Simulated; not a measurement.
# ZrSe2 monolayer (1T) under uniaxial strain along the armchair direction, normal to a, with the width clamped, part 2 of 2

Aim: how do the optical modes of ZrSe2 monolayer (1T) shift and split under this strain?

DFT PBE, scalar-relativistic, plane waves, PAW; PAW set soft_1.

So far, highest optical mode at the zone centre (no LO-TO term) (cm⁻¹): step 5 (zone-centre response at rest) 249; step 7 (strain 5 %) 235.

### Step 8. A member of the series: uniaxial strain of -3 % along the armchair direction, normal to a, with the width clamped

The cell takes a uniaxial strain of -3 % along the armchair direction, normal to a, with the width clamped. The cell is held, and the atoms relax in it.

File input.yaml:

```yaml
crystal:
  lattice:
    - [3.7988919932, 0.0, 0.0]
    - [-1.8994459966, 3.1912388632, 0.0]
    - [0.0, 0.0, 29.9272]
  atoms:
    - { symbol: Zr, position: [0.0, 0.0, 0.3341441899] }
    - { symbol: Se, position: [0.33503184, 0.6700636801, 0.3875858713] }
    - { symbol: Se, position: [0.66496816, 0.3299363199, 0.2807025085] }
  periodic: [true, true, false]
kpoints:
  mp_grid: { grid: [12, 12, 1] }
hamiltonian:
  xc: pbe
  pseudopotentials: { kind: paw, paw: { folder: soft_1 } }
scf:
  occupations: { method: gaussian, width: 0.02 }
output:
  forces: true
  stress: true
  eigenvalues: true
relax:
  adjacent_minimum: "off"
  f_tol: 0.001
  max_steps: 60
```

Command:

```console
> dft run input.yaml --threads 4 --pin off --max-ram 16384MiB --backend cpu --events-out ev --progress --plain --runs-dir out
```

Run time: 13 s. Hardware: 4 threads of AMD EPYC 9R45, shared host; peak memory 0.92 GiB; 48 s of CPU time.

Relaxation path:

```csv
step,energy less that of the first step (eV),largest force component (eV/Å)
1,0.0000,0.0891
2,0.0030,0.1962
3,-0.0010,0.0045
4,-0.0010,0.0016
5,-0.0010,0.0000
```

Relaxation step 2 was tried and not accepted.

Forces are held to the 4 operations that the run works with; a distortion that breaks them can't arise in this run.

The atoms that moved most (Å):

```csv
atom,dx,dy,dz,length
Se3,0.000,-0.006,-0.008,0.010
Se2,0.000,0.006,0.008,0.010
```

The relaxed structure:

```xyz
3
Lattice="3.7989 0.0000 0.0000 -1.8994 3.1912 0.0000 0.0000 0.0000 29.9272" Properties=species:S:1:pos:R:3
Zr    0.0000    0.0000   10.0000
Se    0.0000    2.1444   11.6079
Se    1.8994    1.0468    8.3921
```

This step gave:

```
gap on the k-mesh : 0.2078 eV
area per atom     : 4.041 Å²
```

The largest force component left is 0.0072 meV/Å.

### Step 9. Modes of this member: uniaxial strain of -3 % along the armchair direction, normal to a, with the width clamped

The zone-centre modes follow for uniaxial strain of -3 % along the armchair direction, normal to a, with the width clamped.

input.yaml, the sections that differ from step 8:

```yaml
crystal:
  lattice:
    - [3.7988919932, 0.0, 0.0]
    - [-1.8994459966, 3.1912388632, 0.0]
    - [0.0, 0.0, 29.9272]
  atoms:
    - { symbol: Zr, position: [0.0, 0.0, 0.3341441899] }
    - { symbol: Se, position: [0.3359862933, 0.6719725866, 0.3878697019] }
    - { symbol: Se, position: [0.6640137067, 0.3280274134, 0.2804186779] }
  periodic: [true, true, false]
output:
  eigenvalues: true
phonons:
  method: dfpt
# kpoints, hamiltonian, scf: as in step 8
# relax: removed
```

Run time: 56 s. Hardware: 4 threads; peak memory 1.8 GiB.

This step gave:

* sum-rule residual before enforcement: 2.59e-5 eV/Å²
* highest optical mode at the zone centre (no LO-TO term): 257.5 cm⁻¹
* lowest optical zone-centre mode: 92.02 cm⁻¹

Without the LO-TO term. Patterns of degenerate modes are one choice out of their space. Modes at Γ, with each element's share of the kinetic energy:

```csv
mode,frequency (cm⁻¹),symmetry,Zr %,Se %
1,0.0,acoustic,37,63
2,0.0,acoustic,37,63
3,0.0,acoustic,37,63
4,92.0,Bu,63,37
5,94.9,Au,63,37
6,138.8,Bg,0,100
7,139.9,Ag,0,100
8,187.7,Ag,0,100
9,257.5,Bu,63,37
```

The lowest optical mode is real, 92.0 cm⁻¹, and the highest lies at 257.5 cm⁻¹.

### Step 10. All members side by side

The members are set side by side, also those not shown above.

Energies are extrapolated to zero smearing, and E0 is that at rest; the cell is clamped and the atoms are relaxed. State of the crystal along the series:

```csv
strain (%),E - E0 (meV/atom),gap on mesh (eV)
-3,7.858,0.2078
-2,3.446,0.3094
-1,0.8504,0.4077
0,0,0.5026
1,0.8182,0.524
2,3.231,0.5444
3,7.163,0.5639
4,12.54,0.5826
5,19.28,0.6006
```

Optical modes are counted from below at rest and tracked from member to member by their patterns, and modes that stay within 0.3 cm⁻¹ of each other stand once; labels, where given, are those at rest, then, where named, those of the strained cell; the cell is clamped and the atoms are relaxed. Optical modes along the series:

```csv
strain (%),optical mode 1 Eu to Bu single part (cm⁻¹),optical mode 2 Eu to Au single part (cm⁻¹),optical mode 3 Eg to Ag single part (cm⁻¹),optical mode 4 Eg to Bg single part (cm⁻¹),optical mode 5 A1g to Ag (cm⁻¹),optical mode 6 A2u to Bu (cm⁻¹)
-3,92.02,94.86,139.9,138.8,187.7,257.5
-2,94.98,96.25,139.9,139,186.2,254.7
-1,96.62,97.08,139.7,139.2,184.8,251.9
0,97.19,97.19,139.4,139.4,183.3,249
1,96.82,96.93,139,139.6,181.8,246.2
2,95.59,96.26,138.4,139.8,180.3,243.4
3,93.58,95.23,137.7,140,178.9,240.6
4,90.81,93.86,136.9,140.2,177.4,237.9
5,87.29,92.16,135.9,140.4,176,235.3
```

Value and slope at zero strain of a cubic (a lower polynomial where under five rows exist) through the rows within 2 % of rest. Slopes at rest:

```csv
mode,frequency (cm⁻¹),shift per percent of strain (cm⁻¹)
optical mode 1 Eu to Bu single part,97.2,0.08
optical mode 2 Eu to Au single part,97.2,-0.1
optical mode 3 Eg to Ag single part,139.4,-0.37
optical mode 4 Eg to Bg single part,139.4,0.18
optical mode 5 A1g to Ag,183.3,-1.49
optical mode 6 A2u to Bu,249,-2.83
```

### Step 11. What came out

```json
{
 "members": "9",
 "highest optical mode at the zone centre (no LO-TO term), at rest": "249.0 cm⁻¹",
 "optical mode 3 Eg to Ag single part, shift per percent": "-0.37 cm⁻¹",
 "optical mode 4 Eg to Bg single part, shift per percent": "0.18 cm⁻¹",
 "optical mode 5 A1g to Ag, shift per percent": "-1.49 cm⁻¹",
 "optical mode 6 A2u to Bu, shift per percent": "-2.83 cm⁻¹"
}
```

**Reading.** The strain lowers the symmetry: the level at 139.4 cm⁻¹ splits, into 135.9 and 140.4 cm⁻¹ at +5 %. Within 2 % of rest optical mode 1 Eu to Bu single part, optical mode 2 Eu to Au single part and optical mode 3 Eg to Ag single part bend away from a straight line, so a single slope holds only near rest. The fastest shift in the table of slopes is -2.8 cm⁻¹ for each percent (optical mode 6 A2u to Bu). The width is clamped, so the contraction across the strain that a free sheet shows is left out. These are harmonic frequencies at zero temperature: anharmonic shifts, linewidths and thermal expansion are left out. The starting cell was built on a prototype and not taken from a measurement. Only the zone centre was solved, so an instability at another wavevector cannot show here. In a sheet the LO-TO splitting vanishes at the zone centre, so no such term is missing here.

[Logs are printed without paths, hosts, clocks, repeated set-up lines and the standing remarks that a program may print on its own settings, such as how far it seeks lower states.]

[Hosts, paths, dates, database ids (printed as entryN), source tags and the programs' standing remarks are cut or masked in the printed files.]
